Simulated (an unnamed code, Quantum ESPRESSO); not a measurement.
# 1T-SnSTe, 1 layer: simulated STM images, part 5 of 5

What would a tunnelling microscope show on 1T-SnSTe, 1 layer at either bias?

Quantum ESPRESSO 7.5; plane-wave DFT, PBE, GBRV ultrasoft pseudopotentials; geometry and cross-check by the unnamed code with PAW datasets.

So far. Step 2 (Relaxation with the unnamed code): The relaxation lowers the energy by 887 meV an atom. Step 4 (Electrostatic potential): The vacuum slopes by 57 meV/Å, alike on both sides: the field of the images of an uncorrected polar slab, so these levels are no clean work functions.

## Step 12: Ground state, with electron_maxstep = 8

One more run, with a changed input.

The input, scf.bad.in:

```
&control
  prefix = 'scf.bad'
  outdir = './out'
  pseudo_dir = './pseudo'
  calculation = 'scf'
  tprnfor = .true.
/
&system
  ibrav = 0
  nat = 3
  ntyp = 3
  ecutwfc = 40
  ecutrho = 200
  occupations = 'smearing'
  smearing = 'gaussian'
  degauss = 0.01
/
&electrons
  conv_thr = 1e-07
  mixing_beta = 0.4
  electron_maxstep = 8
  mixing_mode = 'local-TF'
/
ATOMIC_SPECIES
  Te  127.6000  te_pbe_v1.uspp.F.UPF
  Sn  118.7100  sn_pbe_v1.4.uspp.F.UPF
  S   32.0600  s_pbe_v1.4.uspp.F.UPF
CELL_PARAMETERS angstrom
  3.74227650000836 0.00000000000000 0.00000000000000
  -1.87113825000418 3.24090651699276 0.00000000000000
  0.00000000000000 0.00000000000000 18.43052284750000
ATOMIC_POSITIONS crystal
  Te  0.666666666667 0.333333333333 0.406911753278
  Sn  -0.000000000000 0.000000000000 0.515573562593
  S   0.333333333333 0.666666666667 0.594922450329
K_POINTS automatic
  12 12 1 0 0 0
```

On the command line:

```console
$ OMP_NUM_THREADS=1 mpirun -n 2 pw.x -nk 2 -in scf.bad.in > scf.bad.out
```

The program printed:

```text
[banner, memory and clock lines left out]
Program PWSCF v.7.5 starts

          URL

     Message from routine setup:
     using ibrav=0 with symmetry is DISCOURAGED, use correct ibrav instead

     G-vector sticks info

     bravais-lattice index     =            0
     lattice parameter (alat)  =       7.0719  a.u.
     unit-cell volume          =    1508.4698 (a.u.)^3
     number of atoms/cell      =            3
     number of atomic types    =            3
     number of electrons       =        26.00
     number of Kohn-Sham states=           17
     kinetic-energy cutoff     =      40.0000  Ry
     charge density cutoff     =     200.0000  Ry
     scf convergence threshold =      1.0E-07
     mixing beta               =       0.4000
     number of iterations used =            8  local-TF  mixing
     Exchange-correlation=  SLA  PW   PBX  PBC
                           (   1   4   3   4   0   0   0)

     celldm(1)=   7.071878  celldm(2)=   0.000000  celldm(3)=   0.000000
     celldm(4)=   0.000000  celldm(5)=   0.000000  celldm(6)=   0.000000

     crystal axes: (cart. coord. in units of alat)
               a(1) = (   1.000000   0.000000   0.000000 )
               a(2) = (  -0.500000   0.866025   0.000000 )
               a(3) = (   0.000000   0.000000   4.924950 )

     reciprocal axes: (cart. coord. in units 2 pi/alat)
               b(1) = (  1.000000  0.577350 -0.000000 )
               b(2) = (  0.000000  1.154701  0.000000 )
               b(3) = (  0.000000 -0.000000  0.203048 )

     PseudoPot. # 1 for Te read from file:
     ./pseudo/te_pbe_v1.uspp.F.UPF
     Pseudo is Ultrasoft + core correction, Zval =  6.0
     Generated by new atomic code, or converted to UPF format
     Using radial grid of  891 points,  5 beta functions with:
                l(1) =   0
                l(2) =   0
                l(3) =   1
                l(4) =   1
                l(5) =   2
     Q(r) pseudized with  6 coefficients,  rinner =    1.800   1.800   1.800
                                                       1.800   1.800

     PseudoPot. # 2 for Sn read from file:
     ./pseudo/sn_pbe_v1.4.uspp.F.UPF
     Pseudo is Ultrasoft + core correction, Zval = 14.0
     Generated by new atomic code, or converted to UPF format
     Using radial grid of  891 points,  6 beta functions with:
                l(1) =   0
                l(2) =   0
                l(3) =   1
                l(4) =   1
                l(5) =   2
                l(6) =   2
     Q(r) pseudized with  8 coefficients,  rinner =    1.350   1.350   1.350
                                                       1.350   1.350

     PseudoPot. # 3 for S  read from file:
     ./pseudo/s_pbe_v1.4.uspp.F.UPF
     Pseudo is Ultrasoft + core correction, Zval =  6.0
     Generated by new atomic code, or converted to UPF format
[...]
k(   15) = (   0.1666667   0.4811252   0.0000000), wk =   0.1666667
        k(   16) = (   0.1666667   0.5773503   0.0000000), wk =   0.0833333
        k(   17) = (   0.2500000   0.4330127   0.0000000), wk =   0.0833333
        k(   18) = (   0.2500000   0.5292377   0.0000000), wk =   0.1666667
        k(   19) = (   0.3333333   0.5773503   0.0000000), wk =   0.0277778

     Dense  grid:    71965 G-vectors     FFT dimensions: (  32,  32, 160)

     Smooth grid:    51603 G-vectors     FFT dimensions: (  30,  30, 144)

     Initial potential from superposition of free atoms

     starting charge      24.9997, renormalised to      26.0000

     negative rho (up, down):  1.497E-04 0.000E+00
     Starting wfcs are   17 randomized atomic wfcs

     Self-consistent Calculation

     iteration #  1     ecut=    40.00 Ry     beta= 0.40
     Davidson diagonalization with overlap
     ethr =  1.00E-02,  avg # of iterations =  3.0

     negative rho (up, down):  7.690E-06 0.000E+00

     total energy              =    -209.94691774 Ry
     estimated scf accuracy    <       0.50411384 Ry

     iteration #  2     ecut=    40.00 Ry     beta= 0.40
     Davidson diagonalization with overlap
     ethr =  1.94E-03,  avg # of iterations =  1.1

     negative rho (up, down):  5.012E-04 0.000E+00

     total energy              =    -209.80345392 Ry
     estimated scf accuracy    <       0.27731383 Ry

     iteration #  3     ecut=    40.00 Ry     beta= 0.40
     Davidson diagonalization with overlap
     ethr =  1.07E-03,  avg # of iterations =  2.0

     negative rho (up, down):  9.332E-04 0.000E+00

     total energy              =    -209.86191285 Ry
     estimated scf accuracy    <       0.00993866 Ry

     iteration #  4     ecut=    40.00 Ry     beta= 0.40
     Davidson diagonalization with overlap
     ethr =  3.82E-05,  avg # of iterations =  6.2

     negative rho (up, down):  1.363E-03 0.000E+00

     total energy              =    -209.86208951 Ry
     estimated scf accuracy    <       0.00468844 Ry

     iteration #  5     ecut=    40.00 Ry     beta= 0.40
     Davidson diagonalization with overlap
     ethr =  1.80E-05,  avg # of iterations =  1.6

     negative rho (up, down):  1.230E-03 0.000E+00

     total energy              =    -209.86181455 Ry
     estimated scf accuracy    <       0.00268856 Ry

     iteration #  6     ecut=    40.00 Ry     beta= 0.40
     Davidson diagonalization with overlap
     ethr =  1.03E-05,  avg # of iterations =  3.2

     negative rho (up, down):  4.646E-04 0.000E+00

     total energy              =    -209.86161683 Ry
     estimated scf accuracy    <       0.00147033 Ry

     iteration #  7     ecut=    40.00 Ry     beta= 0.40
     Davidson diagonalization with overlap
     ethr =  5.66E-06,  avg # of iterations =  2.2

     negative rho (up, down):  4.292E-05 0.000E+00

     total energy              =    -209.86200580 Ry
     estimated scf accuracy    <       0.00016001 Ry

     iteration #  8     ecut=    40.00 Ry     beta= 0.40
     Davidson diagonalization with overlap
     ethr =  6.15E-07,  avg # of iterations =  3.6

     total energy              =    -209.86193364 Ry
     estimated scf accuracy    <       0.00025550 Ry

     End of self-consistent calculation

     convergence NOT achieved after   8 iterations: stopping

     XML data file, charge density

```

The run ended without convergence. The estimated SCF accuracy went from 0.504 Ry in the first cycle kept to 0.00016 Ry at best and 0.000255 Ry in the last. The change made on purpose: too few SCF iterations.

More iterations help only where the error still falls; otherwise the mixing, the start or the set-up has to change.

## Step 13: Outcome

| Quantity | Value |
| --- | --- |
| corrugation, -1 to 0 eV, current set at 2.5 Å | 0.54 Å |
| corrugation, -1 to 0 eV, current set at 3.5 Å | 0.33 Å |
| corrugation, 0 to 1 eV, current set at 2.5 Å | 0.35 Å |
| corrugation, 0 to 1 eV, current set at 3.5 Å | 0.21 Å |
| corrugation, -0.3 to 0 eV, current set at 2.5 Å | 0.81 Å |
| corrugation, -0.3 to 0 eV, current set at 3.5 Å | 0.53 Å |
| corrugation, 0 to 2.2 eV, current set at 2.5 Å | 0.39 Å |
| corrugation, 0 to 2.2 eV, current set at 3.5 Å | 0.21 Å |

The largest range of heights, 0.81 Å, belongs to the window -0.3 to 0 eV. For filled states (-1 to 0 eV) the brightest point lies 0.1 Å, in the plane, from a top S atom, and the map's contrast (largest over least) is 3.7. For empty states (0 to 1 eV) the brightest point lies 0.1 Å, in the plane, from a top S atom, and the map's contrast (largest over least) is 2.4. Corrugations from the two codes differ by at most 0.02 Å. The images are Tersoff-Hamann maps for an s-wave tip at heights below those of a real microscope, with no tip-induced band bending. Spin-orbit coupling is left out; depending on the atoms that carry the levels of interest, it can split and shift them by tens to hundreds of meV.

[Logs are printed without paths, hosts, clocks, repeated set-up lines and the standing remarks that a program may print on its own settings, such as how far it seeks lower states.]

[Hosts, paths, dates, database ids (printed as entryN), source tags and the programs' standing remarks are cut or masked in the printed files.]

[Maps of the electrostatic potential energy from the unnamed code leave out the sawtooth potential of an applied field or a dipole correction, so their vacuum need not be flat; planar profiles and work functions include it.]
